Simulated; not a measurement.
# The potential step between two gates: 1T-ZrS2 3 layers, AA

Two oppositely charged gates put a neutral stack in a displacement field D. The voltage between them is D/ε₀ times an electrical distance, shorter than the real one because the stack screens.

How it was computed: unnamed code, plane waves with PAW datasets (the program's set soft_2), r2SCAN-D4; isolated slab, charged sheets 6 Å from the outer atoms behind model barriers, atoms held. Voltages count from the uncharged case.

```tsv
run	D/ε₀ (V/nm)	step in an electron's potential, upper less lower gate (eV)
run 1	0.000	0.000
run 2	0.543	0.691
run 3	1.086	1.382
run 4	2.171	2.763
run 5	4.343	?
```

**Question.** What value belongs in the row marked “?”, and how far can the other rows tell?

A least-squares line through the 4 rows shown has slope 1.2727 and intercept −0.0001; no row lies more than 0.001 eV off it. The size of the slope, 1.273 nm, is the electrical distance; the sheets are 2.676 nm apart, and screening reaches beyond the outer atoms. At 4.343 it gives 1.2727 × 4.343 + (−0.0001) = 5.527 eV, beyond the rows fitted. Rounding and scatter of the rows alone allow about ±0.004 eV there.

The run itself gives 5.517 eV: a miss of −0.010 eV, or 0.2 % of the value. Screening stays linear to within 1 % over this range.

Caveats: The gates are model sheets, not atoms.

Wall times in the study that this comes from, which may hold more runs than are used here (r2SCAN-D4, ZrS2, 9 atoms, cutoff 500 eV), all on 8 threads of Arm Neoverse V2, shared host:

| run | k-mesh | runs | wall time |
| --- | --- | --- | --- |
| cell relaxation | 12×12×1 | 1 | 62 s |
| SCF, bands and DOS | 24×24×1 | 3 | 1.8 to 2.1 min each |
| SCF and bands | 24×24×1 | 2 | 97 s each |

[Logs are printed without paths, hosts, clocks, repeated set-up lines and the standing remarks that a program may print on its own settings, such as how far it seeks lower states.]
